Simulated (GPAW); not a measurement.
# TaSi2P4 monolayer: dipole along the normal against field, fitted and tested on a withheld row

System: TaSi2P4 monolayer, 4 P, 2 Si and 1 Ta in the cell. Cell as run: a = 3.537, b = 3.537, c = 25.494 Å, angles 90.0, 90.0, 120.0°, 7 atoms. From the study “TaSi2P4 monolayer in an electric field”.

Method: GPAW, PAW setups; layer in a repeated cell with vacuum, relaxation of atoms and in-plane cell; induced dipole against applied field (GPAW 26.7.0). Settings shared by all rows: cutoff 400 eV. One magnetic start was tried; another order may lie lower. The layer's cell and atoms come from the relaxation; spin-orbit coupling and temperature are left out.

Results; the value marked ? is withheld:

| field (V/Å) | dipole along the normal (e·Å) |
| --- | --- |
| -0.2 | -0.1372 |
| -0.1 | -0.0686 |
| -0.05 | ? |
| 0 | -0.0002 |
| 0.05 | 0.0343 |
| 0.1 | 0.0686 |
| 0.2 | 0.1373 |
| 0.3 | 0.2059 |

Fit the rows given and predict the dipole along the normal at field = -0.05 V/Å.

**Law.** In a weak field the induced dipole is proportional to the field, so the points should lie on a straight line whose intercept is the permanent dipole. In symbols, p = c0 + c1 F, with dipole along the normal in e·Å.

**Fit.** Least squares on 7 rows: the means are 0.05 for F and 0.0343 for the value; the sums about the means are Sxx = 0.175 and Sxy = 0.1201. So c1 = Sxy/Sxx = 0.686286 and c0 = 0.0343 − c1 × 0.05 = -1.4286e-5.

```
field (V/Å)  computed       fit  computed − fit
       -0.2   -0.1372  -0.13727         0.00007
       -0.1   -0.0686  -0.06864         0.00004
          0   -0.0002  -0.00001        -0.00019
       0.05    0.0343   0.03430         0.00000
        0.1    0.0686   0.06861        -0.00001
        0.2    0.1373   0.13724         0.00006
        0.3    0.2059   0.20587         0.00003
```

The slope, 0.686 e Å²/V, is the response of the cell; times 14.40 eV Å it is a polarisability volume α of 9.88 Å³. Over the cell's area of 10.83 Å², 4πα/A = 11.5 Å, which in a slab model is d (1 − 1/ε).

**Prediction.** At field = -0.05 V/Å the law predicts -0.03433 e·Å. The computed value is -0.0343 e·Å, within one unit of its last digit of the prediction. The row lies between fitted rows, so this is an interpolation. The miss is of the size of the rounding of the printed values.

Measured cost of this study's runs, whether or not they are used above (GPAW, whole script, PBE, spin-polarised, TaSi2P4, 7 atoms, k-mesh 9×9, cutoff 400 eV): 8 runs, 2.4 to 9.6 min each, on 1 thread of Arm Neoverse V2, shared host.

[Logs are printed without paths, hosts, clocks, repeated set-up lines and the standing remarks that a program may print on its own settings, such as how far it seeks lower states.]

[Hosts, paths, dates, database ids (printed as entryN), source tags and the programs' standing remarks are cut or masked in the printed files.]
